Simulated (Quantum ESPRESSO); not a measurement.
# Ni3Pt: a ladder in the k mesh

Two starts of Ni3Pt are run at each rung of the k mesh.

Main program and level: Quantum ESPRESSO 7.5; LDA; plane waves with GBRV 1.5 LDA potentials, no spin-orbit coupling (settings of the first rung).

### Step 1. Starting point

The structure is cubic, space group Pm-3m (No. 221). Conventional cell: a = 3.625 Å, b = 3.625 Å, c = 3.625 Å, α = 90.00°, β = 90.00°, γ = 90.00°. Nearest to Ni lie 8 Ni at 2.56 Å and 4 Pt at 2.56 Å. Nearest to Pt lie 12 Ni at 2.56 Å. Farther neighbours are not listed.

The cell comes from Materials Project 2023-11-01, a database of computed structures, and need not be the stable phase.

### Step 2. Rung 1, start ferro +++

ASE passes magmoms on as starting_magnetization. pw.x reads values of 1 or more as Bohr magnetons; where all are smaller, it reads them as fractions of the valence charge.

pw.py reads:

```python
from ase import Atoms
from ase.calculators.espresso import Espresso, EspressoProfile

atoms = Atoms(['Ni', 'Ni', 'Ni', 'Pt'],
    cell=[[3.62456679, 0.0, 0.0],
         [0.0, 3.62456679, 0.0],
         [0.0, 0.0, 3.62456679]],
    scaled_positions=[[0.5, 0.0, 0.5],
         [0.0, 0.5, 0.5],
         [0.5, 0.5, 0.0],
         [0.0, 0.0, 0.0]],
    pbc=True,
    magmoms=[1.0, 1.0, 1.0, 0.0])
input_data = {
    'control': {'calculation': 'scf', 'prefix': 'pwscf', 'outdir': './tmp', 'disk_io': 'nowf', 'tprnfor': True, 'tstress': True},
    'system': {'ecutwfc': 40.0, 'ecutrho': 280.0, 'nbnd': 46, 'occupations': 'smearing', 'smearing': 'fd', 'degauss': 0.00734986, 'nspin': 2},
    'electrons': {'conv_thr': 8e-09, 'electron_maxstep': 150, 'mixing_beta': 0.3},
}
atoms.calc = Espresso(
    profile=EspressoProfile(command='mpirun -n 2 pw.x -nk 1', pseudo_dir='pseudo'),
    pseudopotentials={'Ni': 'ni_lda_v1.4.uspp.F.UPF', 'Pt': 'pt_lda_v1.4.uspp.F.UPF'},
    input_data=input_data,
    kpts=(2, 2, 2),
    koffset=(0, 0, 0))
atoms.get_potential_energy()
energy = atoms.calc.results['free_energy']
print(f'free energy: {energy:.6f} eV')
print('site moments (muB):', atoms.get_magnetic_moments().round(3))
```

espresso.pwi reads:

```
&CONTROL
   calculation      = 'scf'
   tstress          = .true.
   tprnfor          = .true.
   outdir           = './tmp'
   prefix           = 'pwscf'
   disk_io          = 'nowf'
   pseudo_dir       = 'pseudo'
/
&SYSTEM
   nbnd             = 46
   ecutwfc          = 40.0
   ecutrho          = 280.0
   occupations      = 'smearing'
   degauss          = 0.00734986
   smearing         = 'fd'
   nspin            = 2
   starting_magnetization(1) = 1.0
   starting_magnetization(2) = 0.0
   ntyp             = 2
   nat              = 4
   ibrav            = 0
/
&ELECTRONS
   electron_maxstep = 150
   conv_thr         = 8e-09
   mixing_beta      = 0.3
/
&IONS
/
&CELL
/
&FCP
/
&RISM
/
ATOMIC_SPECIES
Ni  58.6934 ni_lda_v1.4.uspp.F.UPF
Pt  195.084 pt_lda_v1.4.uspp.F.UPF

K_POINTS automatic
2 2 2  0 0 0

CELL_PARAMETERS angstrom
3.62456679000000 0.00000000000000 0.00000000000000
0.00000000000000 3.62456679000000 0.00000000000000
0.00000000000000 0.00000000000000 3.62456679000000

ATOMIC_POSITIONS angstrom
Ni  1.8122833950 0.0000000000 1.8122833950  
Ni  0.0000000000 1.8122833950 1.8122833950  
Ni  1.8122833950 1.8122833950 0.0000000000  
Pt  0.0000000000 0.0000000000 0.0000000000
```

On the command line:

```bash
OMP_NUM_THREADS=1 python3 pw.py > pw.log
```

What it wrote:

```text
free energy: -16876.511603 eV
site moments (muB): [0.43  0.43  0.43  0.176]

--- espresso.pwo ---
Program PWSCF v.7.5 starts

Warning: card &CELL ignored
Warning: card &FCP ignored
Warning: card &RISM ignored

     Message from routine setup:
     using ibrav=0 with symmetry is DISCOURAGED, use correct ibrav instead

     R & G space division:  proc/nbgrp/npool/nimage =       2
     Subspace diagonalization in iterative solution of the eigenvalue problem:

     Parallelization info
     --------------------
     sticks:   dense  smooth     PW     G-vecs:    dense   smooth      PW
     Min         520     296     92                12704     5532     966
     Max         521     297     93                12709     5535     969
     Sum        1041     593    185                25413    11067    1935

     Using Slab Decomposition

     bravais-lattice index     =            0
     lattice parameter (alat)  =       6.8494  a.u.
     unit-cell volume          =     321.3401 (a.u.)^3
     number of atoms/cell      =            4
     number of atomic types    =            2
     number of electrons       =        70.00
     number of Kohn-Sham states=           46
     kinetic-energy cutoff     =      40.0000  Ry
     charge density cutoff     =     280.0000  Ry
     scf convergence threshold =      8.0E-09
     mixing beta               =       0.3000
     number of iterations used =            8  plain     mixing
     Exchange-correlation=  SLA  PZ   NOGX NOGC
                           (   1   1   0   0   0   0   0)

     celldm(1)=   6.849439  celldm(2)=   0.000000  celldm(3)=   0.000000
     celldm(4)=   0.000000  celldm(5)=   0.000000  celldm(6)=   0.000000

     crystal axes: (cart. coord. in units of alat)
               a(1) = (   1.000000   0.000000   0.000000 )
               a(2) = (   0.000000   1.000000   0.000000 )
               a(3) = (   0.000000   0.000000   1.000000 )

     reciprocal axes: (cart. coord. in units 2 pi/alat)
               b(1) = (  1.000000  0.000000  0.000000 )
               b(2) = (  0.000000  1.000000  0.000000 )
               b(3) = (  0.000000  0.000000  1.000000 )

     PseudoPot. # 1 for Ni read from file:
     ni_lda_v1.4.uspp.F.UPF
     Pseudo is Ultrasoft + core correction, Zval = 18.0

     PseudoPot. # 2 for Pt read from file:
     pt_lda_v1.4.uspp.F.UPF
     Pseudo is Ultrasoft + core correction, Zval = 16.0

     atomic species   valence    mass     pseudopotential
     Ni               18.00    58.69340     Ni( 1.00)
     Pt               16.00   195.08400     Pt( 1.00)

     Starting magnetic structure
     atomic species   magnetization
     Ni              0.056
     Pt              0.000

     48 Sym. Ops., with inversion, found

   Cartesian axes

     site n.     atom                  positions (alat units)
         1        Ni     tau(   1) = (   0.5000000   0.0000000   0.5000000  )
         2        Ni     tau(   2) = (   0.0000000   0.5000000   0.5000000  )
         3        Ni     tau(   3) = (   0.5000000   0.5000000   0.0000000  )
         4        Pt     tau(   4) = (   0.0000000   0.0000000   0.0000000  )

     number of k points=     4  Fermi-Dirac smearing, width (Ry)=  0.0073
                       cart. coord. in units 2pi/alat
        k(    1) = (   0.0000000   0.0000000   0.0000000), wk =   0.1250000
        k(    2) = (   0.0000000   0.0000000  -0.5000000), wk =   0.3750000
        k(    3) = (   0.0000000  -0.5000000  -0.5000000), wk =   0.3750000
        k(    4) = (  -0.5000000  -0.5000000  -0.5000000), wk =   0.1250000

     Dense  grid:    25413 G-vectors     FFT dimensions: (  40,  40,  40)

     Smooth grid:    11067 G-vectors     FFT dimensions: (  27,  27,  27)

     Check: negative core charge=   -0.000013
     Generating pointlists ...
     new r_m :   0.2917 (alat units)  1.9979 (a.u.) for type    1
     new r_m :   0.2917 (alat units)  1.9979 (a.u.) for type    2

     Initial potential from superposition of free atoms

     starting charge      63.5000, renormalised to      70.0000

     negative rho (up, down):  9.728E-02 9.728E-02
     Starting wfcs are   51 randomized atomic wfcs

     Self-consistent Calculation

     iteration #  1     ecut=    40.00 Ry     beta= 0.30
     Davidson diagonalization with overlap
     ethr =  1.00E-02,  avg # of iterations =  3.2

     negative rho (up, down):  9.152E-02 9.143E-02

     total energy              =   -1219.71887317 Ry
     estimated scf accuracy    <      85.59963598 Ry

     total magnetization       =     0.75 Bohr mag/cell
     absolute magnetization    =     0.92 Bohr mag/cell

     iteration #  2     ecut=    40.00 Ry     beta= 0.30
     Davidson diagonalization with overlap
     ethr =  1.00E-02,  avg # of iterations =  3.4

     negative rho (up, down):  8.636E-02 8.630E-02

     total energy              =   -1235.48437502 Ry
     estimated scf accuracy    <      40.16101381 Ry

     total magnetization       =     0.01 Bohr mag/cell
     absolute magnetization    =     0.23 Bohr mag/cell

     [... further iterations left out ...]

     iteration # 14     ecut=    40.00 Ry     beta= 0.30
     Davidson diagonalization with overlap
     ethr =  1.77E-08,  avg # of iterations =  1.0

     negative rho (up, down):  8.362E-02 8.202E-02

     total energy              =   -1240.40083252 Ry
     estimated scf accuracy    <       0.00000222 Ry

     total magnetization       =     1.41 Bohr mag/cell
     absolute magnetization    =     1.54 Bohr mag/cell

     iteration # 15     ecut=    40.00 Ry     beta= 0.30
     Davidson diagonalization with overlap
     ethr =  3.17E-09,  avg # of iterations =  1.1

     negative rho (up, down):  8.362E-02 8.202E-02

     Magnetic moment per site  (integrated on atomic sphere of radius R)
     atom   1 (R=0.292)  charge= 16.8526  magn=  0.4302
     atom   2 (R=0.292)  charge= 16.8526  magn=  0.4302
     atom   3 (R=0.292)  charge= 16.8526  magn=  0.4302
     atom   4 (R=0.292)  charge= 13.3614  magn=  0.1763

     End of self-consistent calculation

     [... lines left out ...]
     the Fermi energy is    18.8753 ev

!    total energy              =   -1240.40083274 Ry
     estimated scf accuracy    <          6.2E-09 Ry
     smearing contrib. (-TS)   =      -0.01606246 Ry
     internal energy E=F+TS    =   -1240.38477028 Ry

     The total energy is F=E-TS. E is the sum of the following terms:
     one-electron contribution =    -613.40738027 Ry
     hartree contribution      =     355.84649015 Ry
     xc contribution           =    -161.84850755 Ry
     ewald contribution        =    -820.97537261 Ry

     total magnetization       =     1.42 Bohr mag/cell
     absolute magnetization    =     1.54 Bohr mag/cell

     convergence has been achieved in  15 iterations

     negative rho (up, down):  8.362E-02 8.202E-02

     Forces acting on atoms (cartesian axes, Ry/au):

     atom    1 type  1   force =     0.00000000    0.00000000    0.00000000
     atom    2 type  1   force =     0.00000000    0.00000000    0.00000000
     atom    3 type  1   force =     0.00000000    0.00000000    0.00000000
     atom    4 type  2   force =     0.00000000    0.00000000    0.00000000

     Total force =     0.000000     Total SCF correction =     0.000000

     Computing stress (Cartesian axis) and pressure

     negative rho (up, down):  8.362E-02 8.202E-02
          total   stress  (Ry/bohr**3)                   (kbar)     P=     -199.61
  -0.00135693   0.00000000   0.00000000         -199.61        0.00        0.00
   0.00000000  -0.00135693   0.00000000            0.00     -199.61        0.00
   0.00000000   0.00000000  -0.00135693            0.00        0.00     -199.61

=------------------------------------------------------------------------------=
   JOB DONE.
=------------------------------------------------------------------------------=
```

The job ended after 13 s (2 MPI ranks of Arm Neoverse V1, shared host; peak memory 0.27 GiB; 25 s of CPU time).

Spin moment in the atom's sphere by atom:

```csv
atom,spin moment in the atom's sphere (μB)
Ni1,0.430
Ni2,0.430
Ni3,0.430
Pt4,0.176
```

Numbers from this step:

```yaml
magnetization: 1.415 μB
final_state: ferromagnetic
```

### Step 3. Rung 1, start ferri ++-

Changes to pw.py since step 2:

```diff
@@ -12,6 +12,6 @@
     pbc=True,
-    magmoms=[1.0, 1.0, 1.0, 0.0])
+    magmoms=[1.0, 1.0, -1.0, 0.0])
 input_data = {
     'control': {'calculation': 'scf', 'prefix': 'pwscf', 'outdir': './tmp', 'disk_io': 'nowf', 'tprnfor': True, 'tstress': True},
-    'system': {'ecutwfc': 40.0, 'ecutrho': 280.0, 'nbnd': 46, 'occupations': 'smearing', 'smearing': 'fd', 'degauss': 0.00734986, 'nspin': 2},
+    'system': {'ecutwfc': 40.0, 'ecutrho': 280.0, 'nbnd': 45, 'occupations': 'smearing', 'smearing': 'fd', 'degauss': 0.00734986, 'nspin': 2},
     'electrons': {'conv_thr': 8e-09, 'electron_maxstep': 150, 'mixing_beta': 0.3},
```

Changes to espresso.pwi since step 2:

```diff
@@ -10,3 +10,3 @@
 &SYSTEM
-   nbnd             = 46
+   nbnd             = 45
    ecutwfc          = 40.0
@@ -18,4 +18,5 @@
    starting_magnetization(1) = 1.0
-   starting_magnetization(2) = 0.0
-   ntyp             = 2
+   starting_magnetization(2) = -1.0
+   starting_magnetization(3) = 0.0
+   ntyp             = 3
    nat              = 4
@@ -38,2 +39,3 @@
 Ni  58.6934 ni_lda_v1.4.uspp.F.UPF
+Ni1 58.6934 ni_lda_v1.4.uspp.F.UPF
 Pt  195.084 pt_lda_v1.4.uspp.F.UPF
@@ -51,3 +53,3 @@
 Ni  0.0000000000 1.8122833950 1.8122833950  
-Ni  1.8122833950 1.8122833950 0.0000000000  
+Ni1 1.8122833950 1.8122833950 0.0000000000  
 Pt  0.0000000000 0.0000000000 0.0000000000
```

On the command line:

```bash
OMP_NUM_THREADS=1 python3 pw.py > pw.log
```

What it wrote:

```text
     [... lines left out ...]
free energy: -16876.511603 eV
site moments (muB): [0.43  0.43  0.43  0.176]
--- espresso.pwo ---
Program PWSCF v.7.5 starts
     [... lines left out ...]
     number of atoms/cell      =            4
     [... lines left out ...]
     number of electrons       =        70.00
     number of Kohn-Sham states=           45
     kinetic-energy cutoff     =      40.0000  Ry
     charge density cutoff     =     280.0000  Ry
     scf convergence threshold =      8.0E-09
     [... lines left out ...]
     16 Sym. Ops., with inversion, found
     [... lines left out ...]
     number of k points=     6  Fermi-Dirac smearing, width (Ry)=  0.0073
     [... lines left out ...]
     iteration # 24     ecut=    40.00 Ry     beta= 0.30
     [... lines left out ...]
     Magnetic moment per site  (integrated on atomic sphere of radius R)
     atom   1 (R=0.292)  charge= 16.8526  magn=  0.4300
     atom   2 (R=0.292)  charge= 16.8526  magn=  0.4300
     atom   3 (R=0.292)  charge= 16.8526  magn=  0.4299
     atom   4 (R=0.292)  charge= 13.3614  magn=  0.1761
     [... lines left out ...]
     the Fermi energy is    18.8753 ev
!    total energy              =   -1240.40083274 Ry
     estimated scf accuracy    <          5.5E-09 Ry
     smearing contrib. (-TS)   =      -0.01606459 Ry
     [... lines left out ...]
     total magnetization       =     1.41 Bohr mag/cell
     absolute magnetization    =     1.54 Bohr mag/cell
     convergence has been achieved in  24 iterations
     [... lines left out ...]
     Total force =     0.000000     Total SCF correction =     0.000000
     [... lines left out ...]
          total   stress  (Ry/bohr**3)                   (kbar)     P=     -199.66
     [... lines left out ...]
```

Run time: 28 s. Hardware: 2 MPI ranks; peak memory 0.28 GiB; 55 s of CPU time.

Spin moment in the atom's sphere by atom:

```csv
atom,spin moment in the atom's sphere (μB)
Ni1,0.430
Ni2,0.430
Ni3,0.430
Pt4,0.176
```

Numbers from this step:

* magnetization: 1.415 μB
* final state: ferromagnetic

The typed signs were not kept.

### Step 4. Rung 2, start ferro +++

pw.py reads:

```python
from ase import Atoms
from ase.calculators.espresso import Espresso, EspressoProfile

atoms = Atoms(['Ni', 'Ni', 'Ni', 'Pt'],
    cell=[[3.62456679, 0.0, 0.0],
         [0.0, 3.62456679, 0.0],
         [0.0, 0.0, 3.62456679]],
    scaled_positions=[[0.5, 0.0, 0.5],
         [0.0, 0.5, 0.5],
         [0.5, 0.5, 0.0],
         [0.0, 0.0, 0.0]],
    pbc=True,
    magmoms=[1.0, 1.0, 1.0, 0.0])
input_data = {
    'control': {'calculation': 'scf', 'prefix': 'pwscf', 'outdir': './tmp', 'disk_io': 'nowf', 'tprnfor': True, 'tstress': True},
    'system': {'ecutwfc': 40.0, 'ecutrho': 280.0, 'nbnd': 46, 'occupations': 'smearing', 'smearing': 'fd', 'degauss': 0.00734986, 'nspin': 2},
    'electrons': {'conv_thr': 8e-09, 'electron_maxstep': 150, 'mixing_beta': 0.3},
}
atoms.calc = Espresso(
    profile=EspressoProfile(command='mpirun -n 2 pw.x -nk 2', pseudo_dir='pseudo'),
    pseudopotentials={'Ni': 'ni_lda_v1.4.uspp.F.UPF', 'Pt': 'pt_lda_v1.4.uspp.F.UPF'},
    input_data=input_data,
    kpts=(4, 4, 4),
    koffset=(0, 0, 0))
atoms.get_potential_energy()
energy = atoms.calc.results['free_energy']
print(f'free energy: {energy:.6f} eV')
print('site moments (muB):', atoms.get_magnetic_moments().round(3))
```

On the command line:

```bash
OMP_NUM_THREADS=1 python3 pw.py > pw.log
```

What it wrote:

```text
     [... lines left out ...]
free energy: -16876.645330 eV
site moments (muB): [0.755 0.755 0.755 0.337]
--- espresso.pwo ---
Program PWSCF v.7.5 starts
     [... lines left out ...]
     number of atoms/cell      =            4
     [... lines left out ...]
     number of electrons       =        70.00
     number of Kohn-Sham states=           46
     kinetic-energy cutoff     =      40.0000  Ry
     charge density cutoff     =     280.0000  Ry
     scf convergence threshold =      8.0E-09
     [... lines left out ...]
     48 Sym. Ops., with inversion, found
     [... lines left out ...]
     number of k points=    10  Fermi-Dirac smearing, width (Ry)=  0.0073
     [... lines left out ...]
     iteration # 14     ecut=    40.00 Ry     beta= 0.30
     [... lines left out ...]
     Magnetic moment per site  (integrated on atomic sphere of radius R)
     atom   1 (R=0.292)  charge= 16.8588  magn=  0.7549
     atom   2 (R=0.292)  charge= 16.8588  magn=  0.7549
     atom   3 (R=0.292)  charge= 16.8588  magn=  0.7549
     atom   4 (R=0.292)  charge= 13.3973  magn=  0.3369
     [... lines left out ...]
     the Fermi energy is    18.9487 ev
!    total energy              =   -1240.41066145 Ry
     estimated scf accuracy    <          1.5E-09 Ry
     smearing contrib. (-TS)   =      -0.01758815 Ry
     [... lines left out ...]
     total magnetization       =     2.53 Bohr mag/cell
     absolute magnetization    =     2.71 Bohr mag/cell
     convergence has been achieved in  14 iterations
     [... lines left out ...]
     Total force =     0.000000     Total SCF correction =     0.000000
     [... lines left out ...]
          total   stress  (Ry/bohr**3)                   (kbar)     P=     -161.50
     [... lines left out ...]
```

Run time: 20 s. Hardware: 2 MPI ranks; peak memory 0.3 GiB; 40 s of CPU time.

Numbers from this step:

| Property | Result |
| --- | --- |
| magnetization | 2.535 μB |
| final state | ferromagnetic |
| largest moment | 0.7549 μB |

### Step 5. Rung 2, start ferri ++-

Changes to pw.py since step 4:

```diff
@@ -12,6 +12,6 @@
     pbc=True,
-    magmoms=[1.0, 1.0, 1.0, 0.0])
+    magmoms=[1.0, 1.0, -1.0, 0.0])
 input_data = {
     'control': {'calculation': 'scf', 'prefix': 'pwscf', 'outdir': './tmp', 'disk_io': 'nowf', 'tprnfor': True, 'tstress': True},
-    'system': {'ecutwfc': 40.0, 'ecutrho': 280.0, 'nbnd': 46, 'occupations': 'smearing', 'smearing': 'fd', 'degauss': 0.00734986, 'nspin': 2},
+    'system': {'ecutwfc': 40.0, 'ecutrho': 280.0, 'nbnd': 45, 'occupations': 'smearing', 'smearing': 'fd', 'degauss': 0.00734986, 'nspin': 2},
     'electrons': {'conv_thr': 8e-09, 'electron_maxstep': 150, 'mixing_beta': 0.3},
```

On the command line:

```bash
OMP_NUM_THREADS=1 python3 pw.py > pw.log
```

What it wrote:

```text
     [... lines left out ...]
free energy: -16876.515845 eV
site moments (muB): [ 0.  0. -0.  0.]
--- espresso.pwo ---
Program PWSCF v.7.5 starts
     [... lines left out ...]
     number of atoms/cell      =            4
     [... lines left out ...]
     number of electrons       =        70.00
     number of Kohn-Sham states=           45
     kinetic-energy cutoff     =      40.0000  Ry
     charge density cutoff     =     280.0000  Ry
     scf convergence threshold =      8.0E-09
     [... lines left out ...]
     16 Sym. Ops., with inversion, found
     [... lines left out ...]
     number of k points=    18  Fermi-Dirac smearing, width (Ry)=  0.0073
     [... lines left out ...]
     iteration # 27     ecut=    40.00 Ry     beta= 0.30
     [... lines left out ...]
     Magnetic moment per site  (integrated on atomic sphere of radius R)
     atom   1 (R=0.292)  charge= 16.8664  magn=  0.0001
     atom   2 (R=0.292)  charge= 16.8664  magn=  0.0001
     atom   3 (R=0.292)  charge= 16.8664  magn= -0.0000
     atom   4 (R=0.292)  charge= 13.3855  magn=  0.0000
     [... lines left out ...]
     the Fermi energy is    18.8142 ev
!    total energy              =   -1240.40114446 Ry
     estimated scf accuracy    <          1.8E-10 Ry
     smearing contrib. (-TS)   =      -0.02705774 Ry
     [... lines left out ...]
     total magnetization       =     0.00 Bohr mag/cell
     absolute magnetization    =     0.00 Bohr mag/cell
     convergence has been achieved in  27 iterations
     [... lines left out ...]
     Total force =     0.000000     Total SCF correction =     0.000000
     [... lines left out ...]
          total   stress  (Ry/bohr**3)                   (kbar)     P=     -174.29
     [... lines left out ...]
```

Run time: 59 s. Hardware: 2 MPI ranks; peak memory 0.31 GiB.

Numbers from this step:

```
magnetization  : 0 μB
final state    : non-magnetic
largest moment : 0 μB
```

(Continued in part 2 of 2.)

[Logs and program files are shortened in this print: banners, set-up blocks, solver, clock and traceback lines can be left out without a mark of their own.]

[Logs are printed without paths, hosts, clocks, repeated set-up lines and the standing remarks that a program may print on its own settings, such as how far it seeks lower states.]

[Hosts, paths, dates, database ids (printed as entryN), source tags and the programs' standing remarks are cut or masked in the printed files.]

[Where a cell is said to come from a database of computed structures, the database is the Materials Project.]
